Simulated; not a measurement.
**Al(100) / 2 layers Fe(100) / Al(100): conductance against the set of pseudopotentials**

Aim: how far does the set of pseudopotentials move the conductance of Al(100) / 2 layers Fe(100) / Al(100), and what does each rung cost?

Main program and level: unnamed code; unnamed-code plane-wave DFT, PBE, JTH PAW files, collinear spin; ballistic transport by layer matching (Landauer), zero bias, in the first sound run; inputs show where later runs differ.

## 1. The structure

The cell holds 10 atoms: 8 Al and 2 Fe. Cell: a = 2.862 Å, b = 2.862 Å, c = 19.067 Å, α = 90.0°, β = 90.0°, γ = 90.0°. It derives from Al and Fe. Regions: lead, 8 atoms (8 Al); films, 2 atoms (2 Fe). The structure is stacked along c, and the current runs across the ab planes.

As a file:

```cif
data_structure
_symmetry_space_group_name_H-M 'P 1'
_symmetry_Int_Tables_number 1
_cell_length_a 2.8623
_cell_length_b 2.8623
_cell_length_c 19.0667
_cell_angle_alpha 90.000
_cell_angle_beta 90.000
_cell_angle_gamma 90.000
_cell_volume 156.21
loop_
_atom_site_label
_atom_site_type_symbol
_atom_site_fract_x
_atom_site_fract_y
_atom_site_fract_z
_atom_site_occupancy
Al1 Al 0.00000 0.00000 0.05308 1
Al2 Al 0.50000 0.50000 0.15923 1
Al3 Al 0.00000 0.00000 0.26538 1
Al4 Al 0.50000 0.50000 0.37153 1
Fe5 Fe 0.00000 0.00000 0.46231 1
Fe6 Fe 0.50000 0.50000 0.53769 1
Al7 Al 0.00000 0.00000 0.62847 1
Al8 Al 0.50000 0.50000 0.73462 1
Al9 Al 0.00000 0.00000 0.84077 1
Al10 Al 0.50000 0.50000 0.94692 1
```

## 2. Rung 1

This rung of a ladder sets the set of pseudopotentials to jth, with a cutoff of 1320 eV. Energies from -0.27 to 0.27 eV in steps of 0.036 eV cover the slope of the Fermi function at 300 K, so the program can form a conductance.

input.yaml reads:

```yaml
crystal:
  lattice:
    - [2.862347037, 0.0, 0.0]
    - [0.0, 2.862347037, 0.0]
    - [0.0, 0.0, 19.0667040112]
  atoms:
    - { symbol: Al, position: [0.0, 0.0, 0.0530764258] }
    - { symbol: Al, position: [0.5, 0.5, 0.1592292773] }
    - { symbol: Al, position: [0.0, 0.0, 0.2653821288] }
    - { symbol: Al, position: [0.5, 0.5, 0.3715349803] }
    - { symbol: Fe, position: [0.0, 0.0, 0.4623057031], spin: 3.0 }
    - { symbol: Fe, position: [0.5, 0.5, 0.5376942969], spin: 3.0 }
    - { symbol: Al, position: [0.0, 0.0, 0.6284650197] }
    - { symbol: Al, position: [0.5, 0.5, 0.7346178712] }
    - { symbol: Al, position: [0.0, 0.0, 0.8407707227] }
    - { symbol: Al, position: [0.5, 0.5, 0.9469235742] }
magnetization:
  spin_polarized: true
kpoints:
  mp_grid: { grid: [11, 11, 2] }
hamiltonian:
  xc: pbe
  pseudopotentials: { kind: paw, source: jth }
scf:
  occupations: { method: fermi_dirac, width: 0.1 }
output:
  transmission:
    leads: [[0, 1]]
    kmesh: [16, 16]
    e_range: [-0.27, 0.27]
    de: 0.036
```

On the command line:

```bash
$ dft run input.yaml --threads 4 --pin off --max-ram 8192MiB --backend cpu --events-out ev --progress --plain --runs-dir out
```

Numbers of over 12 decimals in the logs are rounded to 6 here.

The log of the run:

```text
Warning: <dir> the checks of this Al dataset prove no rule for summing its radial tables, as where they were carried onto another mesh than they were made on, and Gregory's rule is taken, under which a leading mesh point left out moves its sums only by what lay on the interval it spanned. That does not make them correct, and they differ from Quantum ESPRESSO's on this file; a re-export a fraction of a mesh step off can move them. hamiltonian.pseudopotentials.radial_quadrature: simpson_from_first_knot sums it by `pw.x`'s rule; on a PAW file no value gives `pw.x`'s numbers. What more to know: hamiltonian.pseudopotentials.radial_quadrature, in the input reference
Warning: <dir> the checks of this Fe dataset prove no rule for summing its radial tables, as where they were carried onto another mesh than they were made on, and Gregory's rule is taken, under which a leading mesh point left out moves its sums only by what lay on the interval it spanned. That does not make them correct, and they differ from Quantum ESPRESSO's on this file; a re-export a fraction of a mesh step off can move them. hamiltonian.pseudopotentials.radial_quadrature: simpson_from_first_knot sums it by `pw.x`'s rule; on a PAW file no value gives `pw.x`'s numbers. What more to know: hamiltonian.pseudopotentials.radial_quadrature, in the input reference
Engine: dft, aarch64-unknown-linux-gnu
Pseudopotentials: kind: paw
Pseudopotential: Al, paw, valence charge 3, recommended cutoff 570 eV (normal), Al.paw
Pseudopotential: Fe, paw, valence charge 16, recommended cutoff 1320 eV (normal), Fe.paw
Functional definition: PBE
  parameter kappa = 0.804
  parameter beta = 0.066725
  exchange = pbe_x(kappa = kappa, mu = beta*pi^2/3)
  correlation = pbe_c(beta = beta)
Crystal: 10 atoms, lattice volume = 156.214 Å³
Basis set: ecut = 1320 eV, 16981 PW (Γ)
Bands: 41, of which v1, the nominal top of the filled ones, is band 28 counted from 1 (27 counted from 0)
Symmetry: 16 space group operations
Space group: P4/nmm (ITA 129), of the structure as read, at distance tolerance 5.4e-5 Å
Magnetic group: BNS 129.411 (UNI 1071), of the structure as read, at distance tolerance 5.4e-5 Å
k-points: 42 of 242
Non-local potential: Al, projectors of the file, l = 0: 2, l = 1: 2
Non-local potential: Fe, projectors of the file, l = 0: 2, l = 1: 2, l = 2: 2
PAW form: soft (Blöchl's): semilocal exchange-correlation on the pseudo side does not see the compensation charge
PAW one-centre angular grid: Al, 110 points (default); XC on 64 Gauss nodes
PAW one-centre angular grid: Fe, 590 points (default); XC on 64 Gauss nodes
Initial density: superposition of atomic densities (chi_scale 0.1, normalization cell)
Starting moments: Σ|m| = 6 μB on 2 of 10 sites
Initial wavefunctions: pseudopotential atomic-orbital guess
Functional: x = pbe(κ = 0.804, μ = 0.219515), c = pbe(β = 0.066725)
SCF iter   1: F=—  HF=-13260.186173 eV  |F-HF|=—  |Δ(HF+E_count)|=         —  Δρ=5.89e-2 (↑5.89e-2 ↓2.69e-2)  dr2=8.91e0  dr2_m=8.45e-1  M=3.815 μB ∫|m|=4.265 μB  β_m=0.30  ethr=3.10e-3  ⟨swp⟩=9.7  Hψ=23201  notcnv=0  defer=1
Mixer restart at iter 1: flushing history
preconditioner: auto → Kerker (q_TF=auto, 2.300 Å⁻¹)  [metal: Δε(μ)=0.005 eV  Ē_g=6.267 eV  σ=0.100 eV  W_gap=0.01  n_scr=32 (ndim 8)  ℏωp=18.8 eV  f_vac=0.003  D(μ)=6.11/eV (n_scr^D=52)]
spin=Collinear: Kerker preconditioning applied to the charge; magnetization (m = ρ↑ − ρ↓) channel mixes plain (no charge-response kernel on spin).
SCF iter   2: F=—  HF=-13260.226757 eV  |F-HF|=—  |Δ(HF+E_count)|=   4.06e-2  Δρ=1.75e-2 (↑1.75e-2 ↓1.58e-2)  dr2=1.67e0  dr2_m=2.06e-1  M=4.000 μB ∫|m|=4.439 μB  β_m=0.33  ethr=3.10e-3  ⟨swp⟩=3.9  Hψ=8589  notcnv=0  defer=118
SCF iter   3: F=—  HF=-13260.137934 eV  |F-HF|=—  |Δ(HF+E_count)|=   8.88e-2  Δρ=1.26e-2 (↑1.26e-2 ↓1.15e-2)  dr2=9.51e-1  dr2_m=8.96e-2  M=3.983 μB ∫|m|=4.483 μB  β_m=0.66  ethr=2.99e-3  ⟨swp⟩=1.4  Hψ=4142  notcnv=0  defer=115
SCF iter   4: F=—  HF=-13260.034728 eV  |F-HF|=—  |Δ(HF+E_count)|=   1.03e-1  Δρ=3.80e-3 (↑3.80e-3 ↓1.52e-3)  dr2=5.78e-2  dr2_m=6.39e-3  M=3.972 μB ∫|m|=4.646 μB  β_m=0.83  ethr=1.70e-3  ⟨swp⟩=2.3  Hψ=4998  notcnv=0  defer=134
SCF iter   5: F=—  HF=-13260.029030 eV  |F-HF|=—  |Δ(HF+E_count)|=   5.70e-3  Δρ=6.79e-4 (↑6.79e-4 ↓4.63e-4)  dr2=2.12e-3  dr2_m=3.98e-4  M=3.996 μB ∫|m|=4.690 μB  β_m=0.92  ethr=1.03e-4  ⟨swp⟩=1.6  Hψ=4761  notcnv=0  defer=131
SCF iter   6: F=—  HF=-13260.028953 eV  |F-HF|=—  |Δ(HF+E_count)|=   7.67e-5  Δρ=2.92e-4 (↑2.26e-4 ↓2.92e-4)  dr2=1.57e-3  dr2_m=3.63e-6  M=3.998 μB ∫|m|=4.691 μB  β_m=0.81  ethr=3.78e-6  ⟨swp⟩=2.0  Hψ=4435  notcnv=0  defer=130
SCF iter   7: F=—  HF=-13260.028884 eV  |F-HF|=—  |Δ(HF+E_count)|=   6.91e-5  Δρ=1.02e-4 (↑2.57e-5 ↓1.02e-4)  dr2=1.67e-4  dr2_m=5.13e-6  M=3.997 μB ∫|m|=4.692 μB  β_m=0.89  ethr=2.80e-6  ⟨swp⟩=1.7  Hψ=3932  notcnv=0  defer=130
SCF iter   8: F=—  HF=-13260.028897 eV  |F-HF|=—  |Δ(HF+E_count)|=   1.30e-5  Δρ=4.96e-5 (↑1.67e-5 ↓4.96e-5)  dr2=5.01e-5  dr2_m=4.49e-7  M=3.997 μB ∫|m|=4.692 μB  β_m=0.95  ethr=2.98e-7  ⟨swp⟩=1.0  Hψ=3444  notcnv=0  defer=130
SCF iter   9: F=—  HF=-13260.028898 eV  |F-HF|=—  |Δ(HF+E_count)|=   6.43e-7  Δρ=7.53e-6 (↑1.73e-6 ↓7.53e-6)  dr2=1.29e-6  dr2_m=1.62e-8  M=3.997 μB ∫|m|=4.692 μB  β_m=0.92  ethr=8.95e-8  ⟨swp⟩=1.1  Hψ=3492  notcnv=0  defer=130
SCF iter  10: F=—  HF=-13260.028898 eV  |F-HF|=—  |Δ(HF+E_count)|=   1.14e-7  Δρ=2.30e-6 (↑1.35e-6 ↓2.30e-6)  dr2=1.75e-7  dr2_m=4.78e-10  M=3.997 μB ∫|m|=4.692 μB  β_m=0.96  ethr=2.31e-9  ⟨swp⟩=1.7  Hψ=3637  notcnv=0  defer=130
SCF iter  11: F=—  HF=-13260.028898 eV  |F-HF|=—  |Δ(HF+E_count)|=   1.52e-8  Δρ=9.52e-7 (↑9.52e-7 ↓3.13e-7)  dr2=3.23e-9  dr2_m=3.70e-10  M=3.997 μB ∫|m|=4.692 μB  β_m=0.89  ethr=3.12e-10  ⟨swp⟩=1.8  Hψ=3885  notcnv=0  defer=130
SCF iter  12: F=-13260.028898 eV  HF=-13260.028898 eV  |F-HF|=3.09e-11  |Δ(HF+E_count)|=   1.76e-9  Δρ=9.28e-8 (↑6.95e-8 ↓9.28e-8)  dr2=1.06e-11  dr2_m=5.51e-12  M=3.997 μB ∫|m|=4.692 μB  ethr=5.77e-12  ⟨swp⟩=8.5  Hψ=14614  notcnv=0
SCF 1 converged in 12 iterations: F = -13260.028898 eV  dr2 = 1.06e-11
  greatest PAW one-centre occupation: 0.999 electrons in one spin orbital (limit 2), on the Fe atom at site 5 (counted from 0), in its partial waves of l = 0
transmission: 387 of 3870 steps passed
transmission: 774 of 3870 steps passed
[...]
transmission: 3870 of 3870 steps passed
SCF converged after 12 iterations
Magnetization: 3.9972 μB (29.9986 up, 26.0014 down)
Absolute magnetization: 4.6937 μB (∫|ρ↑−ρ↓|, with the PAW one-centre terms)
Spin contamination: 0.3760 ħ² per cell (⟨S²⟩ above its minimum at these occupations)
Per-site moments (μB) at R_I (Å): [(9.505418187040413e-5, 1.180718), (-0.00190891, 1.180718), (0.00364163, 1.180718), (-0.051365, 1.098508), (2.102323, 1.024020), (2.102323, 1.024020), (-0.051365, 1.098508), (0.00364163, 1.180718), (-0.00190891, 1.180718), (9.505418186959938e-5, 1.180718)]
Free energy (F): -13260.028898 eV
Harris-Foulkes:  -13260.028898 eV  (|F-HF|=3.09e-11)
Internal energy: -13259.835081 eV  (E = F + TS)
E sigma→0 (E₀):  -13259.931989 eV
Entropy (-TS):   -0.193817 eV (-19.382 meV/atom)
Fermi energy:    9.579757 eV
--- Per-component energies (eV) ---
  E_band       = -582.210130
  E_kinetic    = 845.692855
  E_local      = -23415.428626  (includes V_loc(G=0)·N_el)
  E_nonlocal   = -407.946629
  E_hartree    = 11272.221415
  E_xc         = -418.156756
  E_vxc        = -481.108867  (∫ρ·V_xc dr)
  E_paw        = -6097.594941  (= ΣΔE_a)
  E_vpaw       = 332.138284  (= ΣTr[D̂ρ^β])
  E_aug_tail   = -0.000050  (compensation charges beyond the density's cutoff)
  E_ewald      = 4961.377651
  E_smearing   = -0.193817  (= −TS)
  E_closure    = 0.000000  (closes the sum)
  Σ components = -13260.028898   (vs F -13260.028898, Δ=0.00e0)
--- Band table (eV; the first three rows and the last of 84) ---
  k-point 0 ↑: bands = [... 24 lower, 8.6608, 8.6608, 9.1188, 9.7118, 9.7353, 13.0851, 14.1677, 14.9568, ... 9 higher]
  k-point 1 ↑: bands = [... 24 lower, 8.6608, 8.6608, 9.0026, 9.1188, 11.0636, 11.8693, 14.9573, 15.2510, ... 9 higher]
  k-point 2 ↑: bands = [... 24 lower, 8.5926, 8.7529, 9.0770, 9.8454, 9.8647, 12.7005, 13.0367, 13.2958, ... 9 higher]
  k-point 41 ↓: bands = [... 24 lower, 8.8927, 9.1089, 9.3411, 9.3566, 9.6652, 9.9579, 10.0449, 10.1401, ... 9 higher]
--- Transmission ---
  basis      : 221 plane waves across, 43 finite elements along
  points     : 45, standing for a mesh of 16 x 16
  filling    : by the input's occupations and mesh, since the crystals that have channels conduct as metals do. If one of these is a semiconductor, that mesh has misplaced its level
  energies   : 16 from -0.270000 to 0.270000 eV about the Fermi level, 0.036000 eV apart; the leads are filled to 0.000000 eV, and channels, transmission and decay are at 0.018000 eV
  crystal 0  : Al1, at the sites [0, 1], period 2.0240 Å, over 16.19 Å; its Hamiltonian steps by up to 12.6 meV
    offset         : up to 0.0000 Å between an atom of the period and one for which it stands
    filled         : 5.2 meV under the level at which it is neutral
    channels       : 1.535156e0 up, 1.535156e0 down
    conductance    : 1.4449e15 S/m² at 300 K; may be off by some 0.0 % by where its bands' edges are placed, 12.0 % from the k-mesh, 0.1 % from the distance to neutral
    slowest decay  : 0.0302 /Å at (0.5000, 0.4375)
  junction   : crystal 0 to crystal 0, 0.51 to 17.55 Å
    transmission   : 6.452499e-1 up, 5.171588e-1 down
    conductance    : 5.2254e14 S/m² at 300 K (5.5234e14 on every other point, 5.2283e14 on every other energy)
    error estimate : 0.1 % from the energy spacing and 0.1 % from band edges of the leads and from resonances (wavevectors taken as independent; lower de), 17.8 % from the k-mesh, 5.8 % from the steps of its leads' Hamiltonians or their offsets (lay more layers), 0.3 % from the distance to neutral
    resistance     : 1.2053e-3 Ω µm² beyond half of each lead's own
```

It took 12 min on 4 threads of Arm Neoverse V2, shared host; peak memory 2.5 GiB; 45 min of CPU time.

Numbers from this step:

- free energy: -13260.0289 eV
- energy at zero smearing: -13259.9320 eV
- Fermi energy: 9.580 eV
- magnetization: 3.997 μB
- absolute magnetization: 4.694 μB
- cell area: 8.193 Å²
- step of the lead's potential: 12.6 meV
- ballistic conductance of the lead: 1.44e15 S/m²
- estimated errors of the lead's conductance: 0, 12, 0.1 % (band edges, k-mesh, distance from neutral)
- lead conductance per cell: 1.528 G₀
- conductance of the junction: 5.23e14 S/m²
- junction conductance per cell: 0.5525 G₀
- estimated errors of the junction's conductance: 0.1, 0.1, 17.8, 5.8, 0.3 % (energy step, band edges, k-mesh, leads' steps, distance from neutral)
- area resistance that the stack adds (contact term taken off, spin by spin): 1.205 fΩ m²

Per spin. The transmission, zone mean by energy, zero at the Fermi level:

```tsv
energy (eV)	T up	T down
-0.270	0.578	0.582
-0.234	0.587	0.554
-0.198	0.582	0.543
-0.162	0.576	0.554
-0.126	0.571	0.546
-0.090	0.576	0.516
-0.054	0.572	0.479
-0.018	0.595	0.471
0.018	0.645	0.517
0.054	0.642	0.471
0.090	0.650	0.462
0.126	0.678	0.484
0.162	0.678	0.490
0.198	0.685	0.518
0.234	0.708	0.496
0.270	0.734	0.473
```

Per spin. Open channels, zone mean against energy, zero at the Fermi level:

```tsv
energy (eV)	lead up	lead down
-0.270	1.54	1.57
-0.234	1.54	1.54
-0.198	1.57	1.54
-0.162	1.63	1.60
-0.126	1.57	1.57
-0.090	1.57	1.57
-0.054	1.50	1.50
-0.018	1.47	1.50
0.018	1.54	1.54
0.054	1.54	1.54
0.090	1.57	1.57
0.126	1.64	1.64
0.162	1.67	1.68
0.198	1.67	1.67
0.234	1.73	1.70
0.270	1.78	1.78
```

Transmission over k1 and k2. At -0.0180 eV from the Fermi level (the log's summary may quote the solved energy on the other side of it), spin up.

Values, 16 rows by 16 columns:
```
0.00 1.70 0.41 1.22 1.21 1.12 0.80 0.86 1.01 0.86 0.80 1.12 1.21 1.22 0.41 1.70
1.68 0.41 0.92 0.13 0.64 0.16 0.28 0.00 0.00 0.00 0.28 0.16 0.64 0.13 0.92 0.41
1.45 1.22 0.13 0.35 0.11 0.82 0.00 0.01 0.00 0.01 0.00 0.82 0.11 0.35 0.13 1.22
1.27 1.21 0.64 0.11 0.03 0.00 0.32 0.63 0.77 0.63 0.32 0.00 0.03 0.11 0.64 1.21
1.12 1.12 0.16 0.82 0.00 0.40 0.57 0.73 0.80 0.73 0.57 0.40 0.00 0.82 0.16 1.12
0.68 0.80 0.28 0.00 0.32 0.57 0.69 0.81 0.86 0.81 0.69 0.57 0.32 0.00 0.28 0.80
0.03 0.86 0.00 0.01 0.63 0.73 0.81 0.89 0.93 0.89 0.81 0.73 0.63 0.01 0.00 0.86
0.22 1.01 0.00 0.00 0.77 0.80 0.86 0.93 0.95 0.93 0.86 0.80 0.77 0.00 0.00 1.01
0.03 0.86 0.00 0.01 0.63 0.73 0.81 0.89 0.93 0.89 0.81 0.73 0.63 0.01 0.00 0.86
0.68 0.80 0.28 0.00 0.32 0.57 0.69 0.81 0.86 0.81 0.69 0.57 0.32 0.00 0.28 0.80
1.12 1.12 0.16 0.82 0.00 0.40 0.57 0.73 0.80 0.73 0.57 0.40 0.00 0.82 0.16 1.12
1.27 1.21 0.64 0.11 0.03 0.00 0.32 0.63 0.77 0.63 0.32 0.00 0.03 0.11 0.64 1.21
1.45 1.22 0.13 0.35 0.11 0.82 0.00 0.01 0.00 0.01 0.00 0.82 0.11 0.35 0.13 1.22
1.68 0.41 0.92 0.13 0.64 0.16 0.28 0.00 0.00 0.00 0.28 0.16 0.64 0.13 0.92 0.41
0.00 1.70 0.41 1.22 1.21 1.12 0.80 0.86 1.01 0.86 0.80 1.12 1.21 1.22 0.41 1.70
2.00 0.00 1.68 1.45 1.27 1.12 0.68 0.03 0.22 0.03 0.68 1.12 1.27 1.45 1.68 0.00
```
Columns: k1 (b1) from -0.5 to 0.438; rows upwards: k2 (b2) from -0.5 to 0.438.

The lead's potential steps by 13 meV from period to period, small in itself. The program estimates the junction's conductance to 18 % from the k-mesh, 0.3 % from the leads' distance from neutral and 5.8 % from their steps.

By hand: 1/G − 1/G_lead = 1/0.5225 − 1/1.445 = 1.22 fΩ m² with G in 10¹⁵ S/m².

## 3. Rung 2, cutoff 1224.51 eV

This rung of a ladder sets the set of pseudopotentials to nc-default, with a cutoff of 1224.51 eV.

This step: unnamed-code plane-wave DFT, PBE, norm-conserving files, collinear spin; ballistic transport by layer matching (Landauer), zero bias (unnamed code).

Changes to input.yaml since step 2:

```diff
@@ -22,3 +22,3 @@
   xc: pbe
-  pseudopotentials: { kind: paw, source: jth }
+  pseudopotentials: { kind: nc }
 scf:
```

The log of the run:

```text
[...]
Crystal: 10 atoms, lattice volume = 156.214 Å³
Basis set: ecut = 1224.512381 eV, 15225 PW (Γ)
Bands: 41, of which v1, the nominal top of the filled ones, is band 28 counted from 1 (27 counted from 0)
Symmetry: 16 space group operations
[...]
k-points: 42 of 242
[...]
Starting moments: Σ|m| = 6 μB on 2 of 10 sites
[...]
points     : 45, standing for a mesh of 16 x 16
[...]
filled         : 5.1 meV under the level at which it is neutral
    channels       : 1.535156e0 up, 1.535156e0 down
[...]
slowest decay  : 0.0300 /Å at (0.5000, 0.4375)
  junction   : crystal 0 to crystal 0, 0.64 to 17.68 Å
    transmission   : 6.437123e-1 up, 5.066570e-1 down
[...]
resistance     : 1.2233e-3 Ω µm² beyond half of each lead's own
[key lines of the parts left out:]
SCF converged after 13 iterations
Magnetization: 3.9751 μB (29.9876 up, 26.0124 down)
Free energy (F): -8416.281277 eV
Fermi energy:    9.335254 eV
```

It took 10 min on 4 threads; peak memory 2.1 GiB.

Numbers from this step:

```
free energy                                                                : -8416.2813 eV
energy at zero smearing                                                    : -8416.1836 eV
Fermi energy                                                               : 9.335 eV
magnetization                                                              : 3.975 μB
absolute magnetization                                                     : 4.670 μB
step of the lead's potential                                               : 13.9 meV
ballistic conductance of the lead                                          : 1.45e15 S/m²
lead conductance per cell                                                  : 1.529 G₀
conductance of the junction                                                : 5.17e14 S/m²
junction conductance per cell                                              : 0.5470 G₀
estimated errors of the junction's conductance                             : 0.1, 0, 17.9, 6.7, 0.3 % (energy step, band edges, k-mesh, leads' steps, distance from neutral)
area resistance that the stack adds (contact term taken off, spin by spin) : 1.223 fΩ m²
```

Per spin. Table of transmission, zone mean by energy, zero at the Fermi level:

```tsv
energy (eV)	T up	T down
-0.270	0.579	0.586
-0.234	0.585	0.575
-0.198	0.588	0.553
-0.162	0.578	0.562
-0.126	0.570	0.517
-0.090	0.574	0.503
-0.054	0.569	0.468
-0.018	0.591	0.461
0.018	0.644	0.507
0.054	0.643	0.467
0.090	0.647	0.457
0.126	0.675	0.476
0.162	0.684	0.480
0.198	0.683	0.508
0.234	0.704	0.485
0.270	0.729	0.463
```

The conductance of the junction is 5.2e14 S/m², 1.00 % under the 5.2e14 S/m² of the last finished run, within the error estimates, leads' steps apart, of 18 and 18 %.

(Continued in part 2 of 2.)

[Logs are printed without paths, hosts, clocks, repeated set-up lines and the standing remarks that a program may print on its own settings, such as how far it seeks lower states.]

[Hosts, paths, dates, database ids (printed as entryN), source tags and the programs' standing remarks are cut or masked in the printed files.]
